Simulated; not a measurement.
## 1T-TaS2 under 1T-ZnBr2, AA: dipole of the cell against applied field, fitted and tested on a withheld row

System: 1T-TaS2 under 1T-ZnBr2, AA, 2 S, 1 Ta, 2 Br and 1 Zn in the cell. Cell as run: a = 3.449, b = 3.449, c = 26.898 Å, angles 90.0, 90.0, 120.0°, 6 atoms. From the study “Stack of 1T-TaS2 under 1T-ZnBr2, unshifted in a perpendicular field”.

Method: plane-wave DFT, PBEsol-D3(BJ), built-in PAW; response to a field along the normal, atoms held. The program's warnings: xc potential rough in thin density. There is no gap over 0.03 eV, with or without the field. The first relaxation ran with spin and lost its moment, and the later runs have none; other magnetic states were not tried. Spin-orbit coupling is left out, which matters for the bands of elements this heavy.

Results; the value marked ? is withheld:

```tsv
applied field (V/Å)	dipole of the cell (e·Å)
-0.2	-0.0969
-0.1	?
0	0.0141
0.1	0.0696
0.2	0.1252
0.35	0.2087
```

Q: Choose a law, fit it, and give the withheld dipole of the cell (applied field = -0.1 V/Å).

**Law.** In a weak field the induced dipole is proportional to the field, so the points should lie on a straight line whose intercept is the permanent dipole. In symbols, p = c0 + c1 F, with dipole of the cell in e·Å.

**Fit.** Least squares on 5 rows: the means are 0.09 for F and 0.06414 for the value; the sums about the means are Sxx = 0.172 and Sxy = 0.095562. So c1 = Sxy/Sxx = 0.555593 and c0 = 0.06414 − c1 × 0.09 = 0.014137.

```tsv
applied field (V/Å)	computed	fit	computed − fit
-0.2	-0.0969	-0.09698	0.00008
0	0.0141	0.01414	-0.00004
0.1	0.0696	0.06970	-0.00010
0.2	0.1252	0.12526	-0.00006
0.35	0.2087	0.20859	0.00011
```

The slope, 0.556 e Å²/V, is the response of the cell; times 14.40 eV Å it is a polarisability volume α of 8 Å³. Over the cell's area of 10.3 Å², 4πα/A = 9.76 Å, which in a slab model is d (1 − 1/ε).

**Prediction.** At applied field = -0.1 V/Å the law predicts -0.04142 e·Å. The computed value is -0.0414 e·Å, within one unit of its last digit of the prediction. The row lies between fitted rows, so this is an interpolation. The miss is of the size of the rounding of the printed values.

Measured cost of this study's runs, whether or not they are used above (PBEsol-D3(BJ), TaZnS2Br2, 6 atoms, k-mesh 18×18×1, cutoff 420 eV), all on 4 threads of Arm Neoverse V1, shared host:

| run | runs | wall time |
| --- | --- | --- |
| SCF, bands and DOS | 2 | 31 to 32 s each |
| SCF and bands | 4 | 19 to 20 s each |

[Logs are printed without paths, hosts, clocks, repeated set-up lines and the standing remarks that a program may print on its own settings, such as how far it seeks lower states.]

[Hosts, paths, dates, database ids (printed as entryN), source tags and the programs' standing remarks are cut or masked in the printed files.]

[Maps of the electrostatic potential energy from the program leave out the sawtooth potential of an applied field or a dipole correction, so their vacuum need not be flat; planar profiles and work functions include it.]
